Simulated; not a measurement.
# Offsets and T(E) for GeI2/MgI2, part 3 of 4

Wanted: offsets, T(E) and decay with thickness for GeI2/MgI2. The lead is GeI2 1T layers and the layer set into it MgI2 1T layers, on a common net of side 4.25 Å (+0.0 % and +2.2 % against typed lattice constants near PBE's). Layer spacings come from each crystal relaxed along the normal on that net, and the joins take the mean spacing. The first steps treat the bulk crystals alone.

PBE+D3(BJ) DFT, plane waves, PAW files (the session's first sound run).

So far, slowest decay in the lead, at its filling level (Å⁻¹): step 6 (T(E) of the stack, stack GeI2 12 / MgI2 3, barrier …) 0.312.

**7. T(E) of the stack, stack GeI2 12 / MgI2 6, barrier thickness 13.34 Å**

Level of this step: PBE DFT, plane waves, PAW files; ballistic transmission by layer matching, the first crystal as both leads.

System of this step: GeI2 (12) / MgI2 (6). The cell holds 18 atoms: 12 I, 4 Ge and 2 Mg. Its edges and angles: a = 4.250 Å, b = 4.250 Å, c = 40.604 Å, α = 90.0°, β = 90.0°, γ = 120.0°. Regions: 0: GeI2, 12 atoms (8 I and 4 Ge); 1: MgI2, 6 atoms (4 I and 2 Mg). The structure's axis is c.

A thicker layer on the same net, with the same lead.

Input file input.yaml:

```yaml
crystal:
  lattice:
    - [4.25, 0.0, 0.0]
    - [-2.125, 3.6806079661, 0.0]
    - [0.0, 0.0, 40.6039740234]
  atoms:
    - { symbol: I, position: [0.3333333333, 0.6666666667, 0.0] }
    - { symbol: Ge, position: [0.0, 0.0, 0.0428163881] }
    - { symbol: I, position: [0.6666666667, 0.3333333333, 0.0856327762] }
    - { symbol: I, position: [0.3333333333, 0.6666666667, 0.1674988922] }
    - { symbol: Ge, position: [0.0, 0.0, 0.2103152803] }
    - { symbol: I, position: [0.6666666667, 0.3333333333, 0.2531316684] }
    - { symbol: I, position: [0.3333333333, 0.6666666667, 0.3349977844] }
    - { symbol: Ge, position: [0.0, 0.0, 0.3778141725] }
    - { symbol: I, position: [0.6666666667, 0.3333333333, 0.4206305606] }
    - { symbol: I, position: [0.3333333333, 0.6666666667, 0.5024966766] }
    - { symbol: Ge, position: [0.0, 0.0, 0.5453130647] }
    - { symbol: I, position: [0.6666666667, 0.3333333333, 0.5881294528] }
    - { symbol: I, position: [0.3333333333, 0.6666666667, 0.671358759] }
    - { symbol: Mg, position: [0.0, 0.0, 0.7115636186] }
    - { symbol: I, position: [0.6666666667, 0.3333333333, 0.7517684782] }
    - { symbol: I, position: [0.3333333333, 0.6666666667, 0.8363609746] }
    - { symbol: Mg, position: [0.0, 0.0, 0.8765658342] }
    - { symbol: I, position: [0.6666666667, 0.3333333333, 0.9167706938] }
kpoints:
  mp_grid: { grid: [8, 8, 1] }
scf:
  occupations: { method: fixed }
  max_iter: 120
hamiltonian:
  xc: pbe
output:
  eigenvalues: true
  dos: { projected: true, e_range: [-5, 7], de: 0.05 }
  transmission:
    leads: [[4, 7]]
    kpoints: [[0.0, 0.0], [0.0, 0.1693]]
    e_range: [-1.5, 3.9]
    de: 0.07
  write_potential: true
  write_density: true
  volumetric_format: npy
  elf: true
checkpoint:
  write: b6.run
  compress: false
  write_wavefunctions: false
```

The run is started by

```
$ dft run input.yaml --threads 4 --pin off --max-ram 10240MiB --backend cpu --events-out ev --progress --plain --runs-dir out
```

Numbers of over 12 decimals in the logs are rounded to 6 here.

What it wrote:

```text
[...]
Crystal: 18 atoms, lattice volume = 635.151 Å³
Basis set: ecut = 420 eV, 12369 PW (Γ)
Bands: 168, of which v1, the nominal top of the filled ones, is band 140 counted from 1 (139 counted from 0)
Symmetry: 12 space group operations
[...]
k-points: 10 of 64
[...]
SCF iter   1: F=—  HF=-111192.743472 eV  |F-HF|=—  |Δ(HF+E_count)|=         —  Δρ=8.38e-4  dr2=1.81e-2  ethr=1.77e-3  ⟨swp⟩=5.0  Hψ=5415  notcnv=0  defer=243
[...]
SCF iter   9: F=-111192.736640 eV  HF=-111192.736640 eV  |F-HF|=3.17e-9  |Δ(HF+E_count)|=   1.78e-7  Δρ=1.51e-6  dr2=2.05e-8  ethr=3.57e-11  ⟨swp⟩=16.1  Hψ=9133  notcnv=0
SCF 1 converged in 9 iterations: F = -111192.736640 eV  dr2 = 2.05e-8
[...]
transmission: 17 of 104 steps passed
transmission: 25 of 104 steps passed
[...]
transmission: 104 of 104 steps passed
SCF converged after 9 iterations
Free energy (F): -111192.736640 eV
[...]
Internal energy: -111192.736640 eV  (E = F + TS)
E sigma→0 (E₀):  -111192.736640 eV
Fermi energy:    5.591056 eV
[...]
--- Band table (eV; the first three rows and the last of 10) ---
  k-point 0: bands = [... 136 lower, 4.8605, 5.2502, 5.3762, 5.5520, 7.5369, 7.6022, 7.6795, 7.7585, ... 24 higher]
  k-point 1: bands = [... 136 lower, 5.4021, 5.4615, 5.5310, 5.5911, 7.8791, 7.9533, 8.0506, 8.1490, ... 24 higher]
  k-point 2: bands = [... 136 lower, 5.0382, 5.1800, 5.3441, 5.4633, 8.0445, 8.2085, 8.4011, 8.5562, ... 24 higher]
  k-point 9: bands = [... 136 lower, 4.9710, 5.1149, 5.2740, 5.3890, 8.6560, 8.7492, 8.8779, 8.9677, ... 24 higher]
--- Transmission ---
  basis      : 139 plane waves across, 52 finite elements along
  points     : 2, as listed
[...]
channels       : 0.000000e0 a spin
[...]
slowest decay  : 0.3122 /Å at (0.0000, 0.0000)
  junction   : crystal 0 to crystal 0, 11.94 to 45.74 Å
    transmission   : 0.000000e0 a spin
[...]
```

The job ended after 42 s (4 threads of Arm Neoverse V1, shared host; peak memory 2.4 GiB).

Numbers from this step:

```
free energy       : -111192.7366 eV
Fermi energy      : 5.591 eV
gap on the k-mesh : 1.946 eV
```

One spin. The transmission, mean over the listed wavevectors by energy, zero at the highest filled level on the SCF mesh:

```csv
energy (eV),"transmission, mean over the listed wavevectors"
-1.430,0.861
-1.360,0.924
-1.220,0.869
-1.010,0.931
-0.870,1.31
-0.800,0.950
-0.590,0.480
-0.380,0.261
-0.170,0.0677
-0.030,0.0100
0.180,0
0.390,0
0.600,0
0.810,0
1.020,0
1.230,0
1.370,0
1.580,0
1.790,0
2.000,0.00874
2.210,0
2.420,2.9e-4
2.630,1.6e-4
2.770,0
2.980,9.4e-9
3.190,4.0e-4
3.400,0
3.610,0
3.820,0
```

Projected DOS an atom over height of the atomic layer and energy from the Fermi level. Layers: I Ge I I Ge I I Ge I I Ge I I Mg I I Mg I; projections on atoms miss part of the total, and the computed bands can run out at the top of the range; a column is the mean of 2 neighbouring layers, the last of those left over.

Values in states/eV, 22 rows by 9 columns, each cell a mean:
```
0.02 0.01 0.01 0.01 0.01 0.02 0.05 0.05 0.05
0.02 0.01 0.01 0.01 0.01 0.02 0.05 0.04 0.05
0.03 0.01 0.01 0.01 0.01 0.03 0.08 0.05 0.08
0.02 0.01 0.01 0.01 0.01 0.02 0.05 0.03 0.05
0.05 0.05 0.13 0.13 0.05 0.05 0.01 0.01 0.01
0.66 0.33 0.69 0.69 0.33 0.66 0.47 0.20 0.47
1.84 0.72 1.72 1.72 0.72 1.84 0.57 0.23 0.57
1.50 0.49 1.51 1.51 0.49 1.50 0.17 0.06 0.17
0.24 0.06 0.27 0.27 0.06 0.24 0.00 0.00 0.00
0.00 0.00 0.00 0.00 0.00 0.00 0.00 0.00 0.00
0.00 0.00 0.00 0.00 0.00 0.00 0.00 0.00 0.00
0.00 0.00 0.00 0.00 0.00 0.00 0.00 0.00 0.00
0.09 0.13 0.10 0.10 0.13 0.09 0.00 0.00 0.00
0.85 1.15 0.86 0.86 1.15 0.85 0.07 0.09 0.07
0.92 1.67 0.90 0.90 1.67 0.92 1.01 2.06 1.01
1.13 1.88 1.11 1.11 1.88 1.13 1.17 2.38 1.17
0.79 1.13 0.79 0.79 1.13 0.79 0.97 1.91 0.97
1.11 1.31 1.08 1.08 1.31 1.11 0.60 1.16 0.60
0.74 0.93 0.80 0.80 0.93 0.74 0.60 1.12 0.60
0.73 0.75 0.71 0.71 0.75 0.73 0.96 1.33 0.96
0.06 0.07 0.08 0.08 0.07 0.06 0.25 0.29 0.25
0.00 0.00 0.00 0.00 0.00 0.00 0.00 0.00 0.00
```
Columns: height of the atomic layer (Å) from 0.87 to 36.4 (not evenly spaced); rows upwards: energy from the Fermi level (eV) from -4.97 to 6.92.

ELF in the ca plane at fractional y = 0.000, with atoms of Ge and Mg within 0.2 Å of it. It is the smooth field of the valence electrons, not physical close to the nuclei.

Values, 6 rows by 16 columns, each cell a mean:
```
0.10 0.36 0.24 0.29 0.07 0.01 0.04 0.14 0.20 0.21 0.14 0.05 0.01 0.08 0.12 0.29
0.48 0.34 0.33 0.39 0.46 0.08 0.30 0.58 0.27 0.25 0.59 0.33 0.06 0.46 0.55 0.14
0.73 0.46 0.15 0.63 0.71 0.18 0.53 0.72 0.40 0.38 0.72 0.56 0.14 0.69 0.70 0.22
0.71 0.42 0.17 0.59 0.69 0.16 0.49 0.72 0.40 0.38 0.72 0.53 0.13 0.67 0.69 0.23
0.34 0.35 0.38 0.33 0.32 0.06 0.21 0.46 0.20 0.18 0.46 0.23 0.04 0.34 0.43 0.12
0.08 0.34 0.18 0.30 0.04 0.01 0.02 0.08 0.24 0.25 0.08 0.02 0.01 0.04 0.08 0.33
```
Columns run along c (16.0 Å, from fractional 0.49 to 0.89 of the cell), rows up along a (4.3 Å). Atoms in or near the plane, at fractional coordinates: Ge at (0.55, 0.00), Mg at (0.71, 0.00), Mg at (0.88, 0.00).

Valence density in the ca plane at fractional y = 0.000, with atoms of Ge and Mg within 0.2 Å of it. It is the smooth field of the valence electrons, not physical close to the nuclei.

Values in e/Å³, 6 rows by 16 columns, each cell a mean:
```
 0  6  2  0  0  0  0  0  7  1  0  0  0  0  0  8
 0  0  0  0  0  0  0  0  0  0  0  0  0  0  0  0
 0  0  0  0  0  0  0  0  0  0  0  0  0  0  0  0
 0  0  0  0  0  0  0  0  0  0  0  0  0  0  0  0
 0  0  0  0  0  0  0  0  0  0  0  0  0  0  0  1
 0 12  4  0  0  0  0  0 15  1  0  0  0  0  0 15
```
Columns run along c (16.0 Å, from fractional 0.00 to 0.39 of the cell), rows up along a (4.3 Å). Atoms in or near the plane, at fractional coordinates: Ge at (0.04, 0.00), Ge at (0.21, 0.00), Ge at (0.38, 0.00).

Electrostatic potential energy in the ca plane at fractional y = 0.000, with atoms of Ge and Mg within 0.2 Å of it. With pseudopotentials it is smooth inside the atoms' cores, unlike the true potential.

Ten even steps from '0' (-34 eV) to '9' (11 eV), each cell a mean:
```
99973001489999999999986100378999999999987300
99986324789999999999987634689999999999998643
99998778899999999999998878899999999999998877
99999999999999999999999999999999999999999999
88899999998889999998889999998889999998889999
88899999988889999998889999988889999998889999
98899999998899999998889999998899999999889999
99999888999999999999999888899999999999999888
99987556899999999999998766789999999999998766
99984102589999999999987301579999999999987410
99972000379999999999986000278999999999987100
```
Columns run along c (16.0 Å, from fractional 0.49 to 0.89 of the cell; values clipped at the 3rd and 97th percentile), rows up along a (4.3 Å). Atoms in or near the plane, at fractional coordinates: Ge at (0.55, 0.00), Mg at (0.71, 0.00), Mg at (0.88, 0.00).

At the listed wavevectors the lead's channels close after -0.03 eV and open again at +1.93 eV (grid energies). At +2.13 eV, 0.2 eV over the upper of these grid energies, the mean transmission is 0.0041, and at -0.23 eV it is 0.11. In the worse lead the potential repeats within 9.3 meV, which the program lets pass.

**8. Band offsets**

This step: Band offsets by the line-up of averaged potentials, PBE DFT, plane waves, PAW files.

The middles of both crystals in the thickest stack are taken as bulk-like. The averaged potential there ties each bulk run's band edges to one scale.

Input file align.yaml:

```yaml
offset:
  left: { bulk: { run: GeI2.run }, window: [7.386, 16.473], period: 6.8011 }
  right: { bulk: { run: MgI2.run }, window: [28.907, 35.607], period: 6.6997 }
  interface: { run: b6.run, axis: 3 }
```

The run is started by

```
$ dft align-bands align.yaml -- --threads 4 --pin off
```

What it wrote:

```text
valence offset -0.451 eV, conduction offset +0.916 eV (right less left)
  left: levels by pbe on the potential of pbe; from 7.39 to 16.47 Å its average varies by 0.0000 eV and climbs by -0.0000; the bulk's density to 0.00 %
  right: levels by pbe on the potential of pbe; from 28.91 to 35.61 Å its average varies by 0.0025 eV and climbs by -0.0002; the bulk's density to 0.00 %
  line-up -0.0953 eV
```

Wall time 0.09 s (4 threads).

Numbers from this step:

| Quantity | Value |
| --- | --- |
| valence-band offset | -0.4514 eV |
| conduction-band offset | 0.9161 eV |
| line-up of the mean potentials | -0.09530 eV |
| climb of the potential across the left window | -3.58e-7 eV |
| climb of the potential across the right window | -1.75e-4 eV |

The valence offset is -0.45 eV. Inside the windows the averaged potential varies by 0.0025 eV at most, within the program's limit of 0.03 eV. By hand: the valence edge lies -0.029 eV from the mean potential in the first crystal and -0.385 eV in the second, and the means differ by -0.095 eV across the join, so the offset is (-0.385) − (-0.029) + (-0.095) = -0.451 eV.

**9. The alignment as a diagram**

This step: Band alignment, PBE DFT, plane waves, PAW files.

No new run: the edges on one scale.

Band alignment, in eV, zero at the valence edge of the left side:

```csv
,conduction bottom,valence top
GeI2 (PBE),1.89,0.00
MgI2 (PBE),2.81,-0.45
```

**10. Relaxation**

This step: PBE+D3(BJ) DFT, plane waves, PAW files.

The stack is relaxed at a fixed cell, since the spacings at the joins were only estimated. The total length stays as laid. The atoms in the middle of the lead are held.

Edit input.yaml of step 7 so:

```diff
@@ -31,17 +31,8 @@
   xc: pbe
+  dispersion: d3bj
+relax:
+  f_tol: 0.03
+  max_steps: 40
+  constraints: [{ sites: [3, 4, 5, 6, 7, 8] }]
 output:
-  eigenvalues: true
-  dos: { projected: true, e_range: [-5, 7], de: 0.05 }
-  transmission:
-    leads: [[4, 7]]
-    kpoints: [[0.0, 0.0], [0.0, 0.1693]]
-    e_range: [-1.5, 3.9]
-    de: 0.07
-  write_potential: true
-  write_density: true
-  volumetric_format: npy
-  elf: true
-checkpoint:
-  write: b6.run
-  compress: false
-  write_wavefunctions: false
+  forces: true
```

The run is started by

```
$ dft run input.yaml --threads 4 --pin off --max-ram 10240MiB --backend cpu --events-out ev --progress --plain --runs-dir out
```

What it wrote:

```text
[...]
Crystal: 18 atoms, lattice volume = 635.151 Å³
Basis set: ecut = 420 eV, 12369 PW (Γ), exchange–correlation on 60×60×576 points (8 copies of the dense FFT grid, shifted against one another)
Bands: 168, of which v1, the nominal top of the filled ones, is band 140 counted from 1 (139 counted from 0)
Symmetry: 12 space group operations
[...]
k-points: 10 of 64
[...]
SCF iter   1: F=—  HF=-111198.170577 eV  |F-HF|=—  |Δ(HF+E_count)|=         —  Δρ=8.23e-4  dr2=1.82e-2  ethr=1.77e-3  ⟨swp⟩=5.2  Hψ=5396  notcnv=0  defer=238
[...]
SCF iter   7: F=-111198.164895 eV  HF=-111198.164896 eV  |F-HF|=1.24e-6  |Δ(HF+E_count)|=   4.16e-6  Δρ=1.34e-5  dr2=2.35e-6  ethr=8.04e-9  ⟨swp⟩=2.9  Hψ=5056  notcnv=0
SCF 1 converged in 7 iterations: F = -111198.164895 eV  dr2 = 2.35e-6
[...]
relax step   1: F+E_penalty+E_count = -111198.16489485 eV  Δ(F+E_penalty+E_count) = +0.000e0 eV  max|allowed force component| = 9.541e-3 eV/Å  Δτ_max = 0.0000 Å  (7 SCF iters, dr2 threshold 2.25e-5 eV, accepted)
[...]
SCF iter   4: F=-111198.164896 eV  HF=-111198.164896 eV  |F-HF|=4.77e-9  |Δ(HF+E_count)|=   1.04e-7  Δρ=1.73e-6  dr2=6.09e-8  ethr=3.57e-11  ⟨swp⟩=2.9  Hψ=5193  notcnv=0
SCF 2 converged in 4 iterations: F = -111198.164896 eV  dr2 = 6.09e-8
relax step   2: F+E_penalty+E_count = -111198.16489624 eV  Δ(F+E_penalty+E_count) = -1.388e-6 eV  max|allowed force component| = 9.608e-3 eV/Å  Δτ_max = 0.0000 Å  (4 SCF iters, accepted)
SCF converged after 4 iterations
Free energy (F): -111198.164896 eV
[...]
Internal energy: -111198.164896 eV  (E = F + TS)
E sigma→0 (E₀):  -111198.164896 eV
Fermi energy:    5.591108 eV
[...]
--- Forces (eV/Å), atoms counted from 1 ---
  atom   1  I     -0.00000000     0.00000000     0.00960756
  atom   2  Ge    -0.00000000    -0.00000000    -0.00201880
  atom   3  I      0.00000000    -0.00000000    -0.00374760
  atom   4  I      0.00000000     0.00000000     0.00382403
  atom   5  Ge    -0.00000000     0.00000000    -0.00007093
  atom   6  I     -0.00000000    -0.00000000    -0.00370426
  atom   7  I      0.00000000     0.00000000     0.00370426
  atom   8  Ge     0.00000000     0.00000000     0.00007093
  atom   9  I      0.00000000    -0.00000000    -0.00382403
  atom  10  I      0.00000000     0.00000000     0.00374760
  atom  11  Ge     0.00000000     0.00000000     0.00201880
  atom  12  I     -0.00000000    -0.00000000    -0.00960756
  atom  13  I     -0.00000000    -0.00000000     0.00121496
  atom  14  Mg     0.00000000     0.00000000     0.00186225
  atom  15  I      0.00000000     0.00000000    -0.00044303
  atom  16  I      0.00000000    -0.00000000     0.00044303
  atom  17  Mg    -0.00000000    -0.00000000    -0.00186225
  atom  18  I     -0.00000000     0.00000000    -0.00121496
  max |Σ_I F_I| component: 9.22e-18 eV/Å
--- Relaxed structure (2 steps of the walk, 2 accepted, 0 SCFs on fresh bases) ---
  F+E_penalty+E_count = -111198.16489624 eV   max|allowed force component| = 9.608e-3 eV/Å
  atoms:
    - { symbol: I, position: [0.333333, 0.666667, 0.0] }
    - { symbol: Ge, position: [0.0, 0.0, 0.042816] }
    - { symbol: I, position: [0.666667, 0.333333, 0.085633] }
    - { symbol: I, position: [0.333333, 0.666667, 0.167499] }
    - { symbol: Ge, position: [0.0, 0.0, 0.210315] }
    - { symbol: I, position: [0.666667, 0.333333, 0.2531316684] }
    - { symbol: I, position: [0.333333, 0.666667, 0.334998] }
    - { symbol: Ge, position: [0.0, 0.0, 0.377814] }
    - { symbol: I, position: [0.666667, 0.333333, 0.420631] }
    - { symbol: I, position: [0.333333, 0.666667, 0.5024966766] }
    - { symbol: Ge, position: [0.0, 0.0, 0.545313] }
    - { symbol: I, position: [0.666667, 0.333333, 0.588129] }
    - { symbol: I, position: [0.333333, 0.666667, 0.671359] }
    - { symbol: Mg, position: [0.0, 0.0, 0.711564] }
    - { symbol: I, position: [0.666667, 0.333333, 0.751768] }
    - { symbol: I, position: [0.333333, 0.666667, 0.836361] }
    - { symbol: Mg, position: [0.0, 0.0, 0.876566] }
    - { symbol: I, position: [0.666667, 0.333333, 0.916771] }
```

Run time: 29 s. Hardware: 4 threads; peak memory 2.5 GiB.

Hardly anything moved in the relaxation; the energy changed by under 0.2 meV an atom.

Numbers from this step:

```
free energy : -111198.1649 eV
```

The largest force component on a free atom ends at 0.0096 eV/Å.

**11. T(E) with relaxed joins, stack GeI2 12 / MgI2 6, barrier thickness 13.34 Å**

This step: PBE DFT, plane waves, PAW files; ballistic transmission by layer matching, the first crystal as both leads.

T(E) again on the relaxed positions.

Edit input.yaml of step 10 so:

```diff
@@ -31,8 +31,16 @@
   xc: pbe
-  dispersion: d3bj
-relax:
-  f_tol: 0.03
-  max_steps: 40
-  constraints: [{ sites: [3, 4, 5, 6, 7, 8] }]
 output:
-  forces: true
+  eigenvalues: true
+  dos: null
+  transmission:
+    leads: [[4, 7]]
+    kpoints: [[0.0, 0.0], [0.0, 0.1693]]
+    e_range: [-1.5, 3.9]
+    de: 0.07
+  write_potential: true
+  write_density: true
+  volumetric_format: npy
+checkpoint:
+  write: relaxed.run
+  compress: false
+  write_wavefunctions: false
```

What it wrote:

```text
[...]
Crystal: 18 atoms, lattice volume = 635.151 Å³
Basis set: ecut = 420 eV, 12369 PW (Γ)
Bands: 168, of which v1, the nominal top of the filled ones, is band 140 counted from 1 (139 counted from 0)
Symmetry: 12 space group operations
[...]
k-points: 10 of 64
[...]
SCF iter   1: F=—  HF=-111192.743472 eV  |F-HF|=—  |Δ(HF+E_count)|=         —  Δρ=8.38e-4  dr2=1.81e-2  ethr=1.77e-3  ⟨swp⟩=5.0  Hψ=5415  notcnv=0  defer=243
[...]
SCF iter   9: F=-111192.736640 eV  HF=-111192.736640 eV  |F-HF|=3.17e-9  |Δ(HF+E_count)|=   1.78e-7  Δρ=1.51e-6  dr2=2.05e-8  ethr=3.57e-11  ⟨swp⟩=16.1  Hψ=9133  notcnv=0
SCF 1 converged in 9 iterations: F = -111192.736640 eV  dr2 = 2.05e-8
[...]
transmission: 17 of 104 steps passed
transmission: 25 of 104 steps passed
[...]
transmission: 104 of 104 steps passed
SCF converged after 9 iterations
Free energy (F): -111192.736640 eV
[...]
Internal energy: -111192.736640 eV  (E = F + TS)
E sigma→0 (E₀):  -111192.736640 eV
Fermi energy:    5.591056 eV
[...]
--- Band table (eV; the first three rows and the last of 10) ---
  k-point 0: bands = [... 136 lower, 4.8605, 5.2502, 5.3762, 5.5520, 7.5369, 7.6022, 7.6795, 7.7585, ... 24 higher]
  k-point 1: bands = [... 136 lower, 5.4021, 5.4615, 5.5310, 5.5911, 7.8791, 7.9533, 8.0506, 8.1490, ... 24 higher]
  k-point 2: bands = [... 136 lower, 5.0382, 5.1800, 5.3441, 5.4633, 8.0445, 8.2085, 8.4011, 8.5562, ... 24 higher]
  k-point 9: bands = [... 136 lower, 4.9710, 5.1149, 5.2740, 5.3890, 8.6560, 8.7492, 8.8779, 8.9677, ... 24 higher]
--- Transmission ---
  basis      : 139 plane waves across, 52 finite elements along
  points     : 2, as listed
[...]
channels       : 0.000000e0 a spin
[...]
slowest decay  : 0.3122 /Å at (0.0000, 0.0000)
  junction   : crystal 0 to crystal 0, 11.94 to 45.74 Å
    transmission   : 0.000000e0 a spin
[...]
```

Wall time 39 s (4 threads); peak memory 2.4 GiB.

This step gave:

```yaml
free_energy: -111192.7366 eV
```

One spin. Table of transmission, mean over the listed wavevectors by energy, zero at the highest filled level on the SCF mesh:

```csv
energy (eV),"transmission, mean over the listed wavevectors"
-1.50,0.710
-1.36,0.924
-1.29,0.893
-1.15,0.431
-0.94,1.09
-0.87,1.31
-0.73,0.489
-0.59,0.480
-0.38,0.261
-0.17,0.0677
-0.03,0.0100
0.18,0
0.39,0
0.53,0
0.74,0
0.95,0
1.09,0
1.30,0
1.44,0
1.65,0
1.86,0
2.00,0.00874
2.21,0
2.42,2.9e-4
2.56,2.4e-4
2.77,0
2.98,9.4e-9
3.12,2.4e-4
3.33,3.0e-4
3.54,0
3.68,0
3.89,0
```

At the listed wavevectors the lead's channels close after -0.03 eV and open again at +1.93 eV (grid energies). At +2.13 eV, 0.2 eV over the upper of these grid energies, the mean transmission is 0.0041, and at -0.23 eV it is 0.11. In the worse lead the potential repeats within 9.3 meV, which the program lets pass.

**12. Band offsets on the relaxed joins**

This step: Band offsets by the line-up of averaged potentials, PBE DFT, plane waves, PAW files.

The spacings at the joins set the interface dipole, so the alignment is repeated on the relaxed stack.

Input file align.yaml:

```yaml
offset:
  left: { bulk: { run: GeI2.run }, window: [7.386, 16.473], period: 6.8011 }
  right: { bulk: { run: MgI2.run }, window: [28.907, 35.607], period: 6.6997 }
  interface: { run: relaxed.run, axis: 3 }
```

The run is started by

```
$ dft align-bands align.yaml -- --threads 4 --pin off
```

What it wrote:

```text
valence offset -0.451 eV, conduction offset +0.916 eV (right less left)
[...]
line-up -0.0953 eV
```

The job ended after 0.08 s (4 threads).

The valence offset is -0.45 eV. Inside the windows the averaged potential varies by 0.0025 eV at most, within the program's limit of 0.03 eV. By hand: the valence edge lies -0.029 eV from the mean potential in the first crystal and -0.385 eV in the second, and the means differ by -0.095 eV across the join, so the offset is (-0.385) − (-0.029) + (-0.095) = -0.451 eV.

(Part 3 of 4 ends here.)

[Logs are printed without paths, hosts, clocks, repeated set-up lines and the standing remarks that a program may print on its own settings, such as how far it seeks lower states.]

[Hosts, paths, dates, database ids (printed as entryN), source tags and the programs' standing remarks are cut or masked in the printed files.]
